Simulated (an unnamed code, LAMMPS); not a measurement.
# Glassy 69SiO2-9K2O-9ZnO-12BaO (mol %) (89 atoms): geometry optimisation, part 2 of 3

Aim: bring glassy 69SiO2-9K2O-9ZnO-12BaO (mol %) (89 atoms) to a nearby minimum of the energy and see what moves.

unnamed code; Kohn-Sham DFT, PBE, PAW (set soft_2), plane waves.

The cell: 22 Si, 6 K, 3 Zn, 4 Ba and 54 O. The quench rate of 10 K/ps is orders of magnitude faster than experiment. The starting topology of bonds comes from the classical model. Only the Γ point is sampled, in a cell whose shortest periodic width is 11 Å. No spin–orbit coupling is included.

So far. Step 3 (Single point at the start): The r.m.s. force component of 1.3 eV/Å and the pressure of 3.6 GPa set the starting point.

### Step 4. Relaxation

With the cell held, the atoms are moved downhill towards a nearby minimum.

Input file input.yaml:

```yaml
crystal:
  lattice:
    - [11.12561, 0.0, 0.0]
    - [0.0, 11.12561, 0.0]
    - [0.0, 0.0, 11.12561]
  atoms:
    [... the 89 atom lines of step 3 ...]
kpoints:
  mp_grid: { grid: [1, 1, 1] }
hamiltonian:
  xc: pbe
scf:
  occupations: { method: fermi_dirac, width: 0.025 }
output:
  forces: true
relax:
  f_tol: 0.05
  max_steps: 200
```

On the command line:

```sh
dft run input.yaml --threads 4 --pin off --max-ram 8192MiB --backend cpu --events-out ev --progress --plain --runs-dir out
```

Numbers of over 12 decimals in the logs are rounded to 6 here.

The log of the run:

```text
[...]
Crystal: 89 atoms, lattice volume = 1377.119 Å³
Basis set: ecut = 420 eV, 26961 PW (Γ), exchange–correlation on 150×150×150 points (8 copies of the dense FFT grid, shifted against one another)
Bands: 360, of which v1, the nominal top of the filled ones, is band 271 counted from 1 (270 counted from 0)
Symmetry: 1 space group operations
[...]
k-points: 1
[...]
SCF iter   1: F=—  HF=-87703.085136 eV  |F-HF|=—  |Δ(HF+E_count)|=         —  Δρ=1.83e-3  dr2=6.03e-2  ethr=1.77e-3  ⟨swp⟩=6.0  Hψ=1683  notcnv=0  defer=75
[...]
SCF iter   6: F=-87703.088826 eV  HF=-87703.088827 eV  |F-HF|=8.24e-7  |Δ(HF+E_count)|=   7.11e-6  Δρ=2.94e-5  dr2=1.21e-5  ethr=1.15e-8  ⟨swp⟩=2.0  Hψ=1122  notcnv=0
SCF 1 converged in 6 iterations: F = -87703.088826 eV  dr2 = 1.21e-5
[...]
relax step   1: F+E_penalty+E_count = -87703.08882593 eV  Δ(F+E_penalty+E_count) = +0.000e0 eV  max|allowed force component| = 6.764e0 eV/Å  Δτ_max = 0.0000 Å  (6 SCF iters, dr2 threshold 6.25e-5 eV, accepted)
[...]
relax step   2: F+E_penalty+E_count = -87706.72747322 eV  Δ(F+E_penalty+E_count) = -3.639e0 eV  max|allowed force component| = 3.124e0 eV/Å  Δτ_max = 0.1966 Å  (6 SCF iters, dr2 threshold 1.00e-4 eV, accepted)
[...]
relax step   3: F+E_penalty+E_count = -87709.59996663 eV  Δ(F+E_penalty+E_count) = -2.872e0 eV  max|allowed force component| = 6.870e-1 eV/Å  Δτ_max = 0.1937 Å  (7 SCF iters, dr2 threshold 1.00e-4 eV, accepted)
relax step   4: F+E_penalty+E_count = -87710.12517913 eV  Δ(F+E_penalty+E_count) = -5.252e-1 eV  max|allowed force component| = 6.022e-1 eV/Å  Δτ_max = 0.1977 Å  (7 SCF iters, dr2 threshold 2.95e-5 eV, accepted)
relax step   5: F+E_penalty+E_count = -87710.47400294 eV  Δ(F+E_penalty+E_count) = -3.488e-1 eV  max|allowed force component| = 6.401e-1 eV/Å  Δτ_max = 0.1948 Å  (7 SCF iters, dr2 threshold 2.27e-5 eV, accepted)
relax step   6: F+E_penalty+E_count = -87710.72421960 eV  Δ(F+E_penalty+E_count) = -2.502e-1 eV  max|allowed force component| = 5.135e-1 eV/Å  Δτ_max = 0.2000 Å  (7 SCF iters, dr2 threshold 1.00e-4 eV, accepted)
relax step   7: F+E_penalty+E_count = -87710.82619962 eV  Δ(F+E_penalty+E_count) = -1.020e-1 eV  max|allowed force component| = 2.534e-1 eV/Å  Δτ_max = 0.1516 Å  (6 SCF iters, dr2 threshold 1.00e-4 eV, accepted)
relax step   8: F+E_penalty+E_count = -87710.88123520 eV  Δ(F+E_penalty+E_count) = -5.504e-2 eV  max|allowed force component| = 2.283e-1 eV/Å  Δτ_max = 0.1937 Å  (7 SCF iters, dr2 threshold 1.56e-5 eV, accepted)
relax step   9: F+E_penalty+E_count = -87710.92803805 eV  Δ(F+E_penalty+E_count) = -4.680e-2 eV  max|allowed force component| = 1.393e-1 eV/Å  Δτ_max = 0.1962 Å  (7 SCF iters, dr2 threshold 1.27e-5 eV, accepted)
relax step  10: F+E_penalty+E_count = -87710.96442311 eV  Δ(F+E_penalty+E_count) = -3.639e-2 eV  max|allowed force component| = 1.438e-1 eV/Å  Δτ_max = 0.1993 Å  (7 SCF iters, dr2 threshold 7.23e-6 eV, accepted)
relax step  11: F+E_penalty+E_count = -87710.99101230 eV  Δ(F+E_penalty+E_count) = -2.659e-2 eV  max|allowed force component| = 1.381e-1 eV/Å  Δτ_max = 0.1962 Å  (7 SCF iters, dr2 threshold 7.70e-6 eV, accepted)
relax step  12: F+E_penalty+E_count = -87711.00380749 eV  Δ(F+E_penalty+E_count) = -1.280e-2 eV  max|allowed force component| = 1.151e-1 eV/Å  Δτ_max = 0.1471 Å  (7 SCF iters, dr2 threshold 1.76e-5 eV, accepted)
relax step  13: F+E_penalty+E_count = -87711.01023866 eV  Δ(F+E_penalty+E_count) = -6.431e-3 eV  max|allowed force component| = 1.193e-1 eV/Å  Δτ_max = 0.0746 Å  (7 SCF iters, dr2 threshold 9.20e-6 eV, accepted)
relax step  14: F+E_penalty+E_count = -87710.99804197 eV  Δ(F+E_penalty+E_count) = +1.220e-2 eV  max|allowed force component| = 1.068e-1 eV/Å  Δτ_max = 0.2000 Å  (7 SCF iters, dr2 threshold 9.89e-6 eV, rejected (line search))
[...]
relax step  15: F+E_penalty+E_count = -87711.02379932 eV  Δ(F+E_penalty+E_count) = -1.356e-2 eV  max|allowed force component| = 3.480e-2 eV/Å  Δτ_max = 0.0984 Å  (9 SCF iters, accepted)
SCF converged after 9 iterations
Free energy (F): -87711.023799 eV
[...]
Internal energy: -87711.023799 eV  (E = F + TS)
E sigma→0 (E₀):  -87711.023799 eV
Fermi energy:    5.609011 eV
[...]
--- Forces (eV/Å), atoms counted from 1 ---
  atom   1  Si     0.01173290     0.01936169    -0.00773355
  atom   2  Si    -0.01896859     0.00361867    -0.00838089
  atom   3  Si    -0.01985266    -0.00991888    -0.00269725
  atom   4  Si    -0.01968390     0.02483619     0.00744917
  atom   5  Si     0.00420643     0.01426156     0.00320292
  atom   6  Si    -0.02322641     0.01217080     0.00398610
  atom   7  Si     0.03465166     0.01707028     0.00626842
  atom   8  Si     0.00213714     0.01679377     0.00186181
  atom   9  Si    -0.01946444     0.02626028     0.01748882
  atom  10  Si     0.02541874    -0.01302480     0.00086597
  atom  11  Si    -0.00211183     0.00306576    -0.02498266
  atom  12  Si     0.01786041     0.01365340    -0.00670798
  atom  13  Si     0.00791120    -0.00747477    -0.00551894
  atom  14  Si    -0.03479977     0.00615460     0.02476057
[...]
atom  88  O      0.00573643    -0.01789227    -0.02839408
  atom  89  O      0.00287227     0.01094188    -0.01878897
  max |Σ_I F_I| component: 1.36e-4 eV/Å
--- Relaxed structure (15 steps of the walk, 14 accepted, 0 SCFs on fresh bases) ---
  F+E_penalty+E_count = -87711.02379932 eV   max|allowed force component| = 3.480e-2 eV/Å
  atoms:
    - { symbol: Si, position: [0.802594, 0.180735, 0.502435] }
    - { symbol: Si, position: [0.649010, 0.940623, 0.227441] }
    - { symbol: Si, position: [0.565374, 0.606420, 0.510218] }
    - { symbol: Si, position: [0.387248, 0.391890, 0.098530] }
[...]
- { symbol: O, position: [0.217018, 0.083282, 0.562329] }
```

The job ended after 2.3 min (4 threads of Arm Neoverse V2, shared host; peak memory 1.7 GiB).

Step by step:

| step | energy less that of the first step (eV) | largest force component (eV/Å) |
| --- | --- | --- |
| 1 | 0.0000 | 6.7642 |
| 2 | -3.6386 | 3.1239 |
| 3 | -6.5111 | 0.6870 |
| 4 | -7.0364 | 0.6022 |
| 5 | -7.3852 | 0.6401 |
| 6 | -7.6354 | 0.5135 |
| 7 | -7.7374 | 0.2534 |
| 8 | -7.7924 | 0.2283 |
| 9 | -7.8392 | 0.1393 |
| 10 | -7.8756 | 0.1438 |
| 11 | -7.9022 | 0.1381 |
| 12 | -7.9150 | 0.1151 |
| 13 | -7.9214 | 0.1193 |
| 14 | -7.9092 | 0.1068 |
| 15 | -7.9350 | 0.0348 |

Relaxation step 14 was tried and not accepted.

The atoms that moved most (Å):

| atom | dx | dy | dz | length |
| --- | --- | --- | --- | --- |
| K27 | -1.156 | 0.029 | 1.179 | 1.651 |
| K25 | -0.748 | 0.291 | 0.051 | 0.804 |
| O89 | 0.573 | -0.329 | -0.025 | 0.662 |
| O72 | 0.469 | 0.246 | -0.213 | 0.570 |
| O86 | 0.448 | 0.122 | -0.083 | 0.472 |
| K24 | 0.061 | -0.042 | 0.459 | 0.465 |
| Ba33 | -0.191 | -0.106 | 0.393 | 0.450 |
| O73 | 0.383 | -0.035 | -0.227 | 0.446 |

The relaxation changed the energy by -89.2 meV/atom, and atoms moved by 0.32 Å r.m.s., 1.7 Å at most.

### Step 5. Local order after relaxation

Bonds before and after, by the cutoffs listed below:

| pair | bonds before | bonds after | mean before (Å) | mean after (Å) | spread before (Å) | spread after (Å) |
| --- | --- | --- | --- | --- | --- | --- |
| O-Si | 88 | 88 | 1.620 | 1.642 | 0.050 | 0.033 |
| O-Zn | 12 | 12 | 2.002 | 2.002 | 0.083 | 0.051 |

Density 2.97 g/cm³, 15.47 Å³ an atom.

Pair distribution functions g(r), in bins of 0.2 Å:

| r (Å) | total | O-O | O-Si | O-K | O-Ba | O-Zn | Si-Si |
| --- | --- | --- | --- | --- | --- | --- | --- |
| 1.50 | 0.61 | 0.00 | 2.04 | 0.00 | 0.00 | 0.00 | 0.00 |
| 1.70 | 3.92 | 0.00 | 13.06 | 0.00 | 0.00 | 0.00 | 0.00 |
| 1.90 | 0.25 | 0.00 | 0.00 | 0.00 | 0.00 | 6.10 | 0.00 |
| 2.10 | 0.17 | 0.00 | 0.00 | 0.00 | 0.00 | 4.05 | 0.00 |
| 2.30 | 0.00 | 0.00 | 0.00 | 0.00 | 0.00 | 0.00 | 0.00 |
| 2.50 | 0.58 | 1.10 | 0.00 | 0.53 | 2.36 | 0.00 | 0.00 |
| 2.70 | 2.46 | 5.76 | 0.00 | 2.97 | 1.69 | 0.00 | 0.00 |
| 2.90 | 0.59 | 0.41 | 0.11 | 2.42 | 2.71 | 0.00 | 0.78 |
| 3.10 | 0.88 | 0.50 | 0.14 | 2.12 | 0.81 | 0.71 | 5.68 |
| 3.30 | 0.66 | 0.53 | 0.29 | 0.47 | 1.38 | 0.00 | 1.51 |
| 3.50 | 0.93 | 0.86 | 1.01 | 0.42 | 0.42 | 1.39 | 0.00 |
| 3.70 | 0.95 | 0.54 | 1.33 | 0.49 | 0.95 | 0.72 | 0.16 |
| 3.90 | 1.21 | 0.87 | 1.84 | 1.02 | 0.34 | 0.66 | 0.29 |
| 4.10 | 1.05 | 0.63 | 1.69 | 1.00 | 1.06 | 0.61 | 0.14 |
| 4.30 | 1.07 | 0.65 | 1.54 | 1.36 | 1.24 | 1.47 | 0.73 |
| 4.50 | 0.87 | 0.85 | 0.75 | 0.67 | 1.00 | 2.67 | 0.67 |
| 4.70 | 1.08 | 1.18 | 0.81 | 1.24 | 1.72 | 1.52 | 1.02 |
| 4.90 | 1.22 | 1.61 | 0.90 | 1.39 | 0.96 | 0.42 | 1.88 |
| 5.10 | 1.11 | 1.62 | 0.64 | 1.10 | 0.98 | 1.17 | 0.96 |
| 5.30 | 0.92 | 1.01 | 0.72 | 1.08 | 1.71 | 0.47 | 1.22 |
| 5.50 | 0.93 | 0.89 | 0.86 | 0.78 | 0.84 | 1.00 | 1.65 |

Bonds by pair of elements; cutoffs follow the first minimum of g(r), held within bounds set by covalent radii, and pairs that aren't listed don't count as bonded:

| pair A-B | cutoff (Å) | bonds | mean length (Å) | spread (Å) | shortest (Å) | B about A | A about B |
| --- | --- | --- | --- | --- | --- | --- | --- |
| O-Si | 2.08 | 88 | 1.64 | 0.033 | 1.57 | 1.63 | 4 |
| O-K | 3.38 | 42 | 2.91 | 0.205 | 2.46 | 0.778 | 7 |
| O-Ba | 3.29 | 23 | 2.80 | 0.187 | 2.49 | 0.426 | 5.75 |
| O-Zn | 2.5 | 12 | 2.00 | 0.051 | 1.91 | 0.222 | 4 |

The cutoffs for O-K and O-Ba fall short of the minimum of g(r), so counts run low and odd coordinations can be artefacts.

How many atoms have how many bonded neighbours:

| element | mean | 2 | 3 | 4 | 6 | 7 | 8 |
| --- | --- | --- | --- | --- | --- | --- | --- |
| Ba | 5.75 | 0 | 0 | 1 | 2 | 1 | 0 |
| K | 7 | 0 | 0 | 0 | 2 | 2 | 2 |
| O | 3.06 | 15 | 21 | 18 | 0 | 0 | 0 |
| Si | 4 | 0 | 0 | 22 | 0 | 0 | 0 |
| Zn | 4 | 0 | 0 | 3 | 0 | 0 | 0 |

Bond angles (no mean is given where the spread exceeds 20°):

| angle | count | mean (°) | spread (°) |
| --- | --- | --- | --- |
| O-Si-O | 132 | 109 | 5 |
| O-K-O | 128 | - | - |
| K-O-Si | 61 | 104 | 14 |
| O-Ba-O | 57 | - | - |
| Si-O-Si | 34 | 142 | 12.5 |

Oxygen atoms by the number of network formers (Si, P, Ge, B, Al, As, Ga) bound to them:

| network formers bound to O | O atoms | per cent |
| --- | --- | --- |
| 0 | 0 | 0 |
| 1 | 20 | 37 |
| 2 | 34 | 63 |

Network units: each former by its oxygen neighbours and how many of them bridge to another former:

| former | O neighbours | bridging O | atoms |
| --- | --- | --- | --- |
| Si | 4 | 2 | 5 |
| Si | 4 | 3 | 10 |
| Si | 4 | 4 | 7 |

Bond length by coordination (bonds to H left out):

| element | coordination | atoms | mean bond length (Å) |
| --- | --- | --- | --- |
| Ba | 4 | 1 | 2.62 |
| Ba | 6 | 2 | 2.81 |
| Ba | 7 | 1 | 2.88 |
| K | 6 | 2 | 2.83 |
| K | 7 | 2 | 2.9 |
| K | 8 | 2 | 2.97 |
| O | 2 | 15 | 1.67 |
| O | 3 | 21 | 2.10 |
| O | 4 | 18 | 2.40 |

Rings of the network by King's shortest-path rule, up to 12 atoms, one path for each pair of neighbours; H, halogens, alkali and alkaline-earth atoms are left out, and the last column divides by all other atoms, bonded or not:

| ring size (atoms) | rings | per network atom |
| --- | --- | --- |
| 6 | 2 | 0.025 |
| 8 | 4 | 0.051 |
| 10 | 7 | 0.089 |
| 12 | 13 | 0.165 |

The O-Si-O angle averages 109° with a spread of 5°. Counting bonds to Si alone, not to Zn, 63 % of the oxygens join two of these atoms and 37 % one. The commonest Si unit has 4 oxygens, 3 of them shared with other formers (10 of 22 atoms). Rings of 12 atoms are the most common (50 % of those counted); sizes run from 6 to 12, where the search stops.

[end of part 2 of 3]

[Logs are printed without paths, hosts, clocks, repeated set-up lines and the standing remarks that a program may print on its own settings, such as how far it seeks lower states.]

[Hosts, paths, dates, database ids (printed as entryN), source tags and the programs' standing remarks are cut or masked in the printed files.]
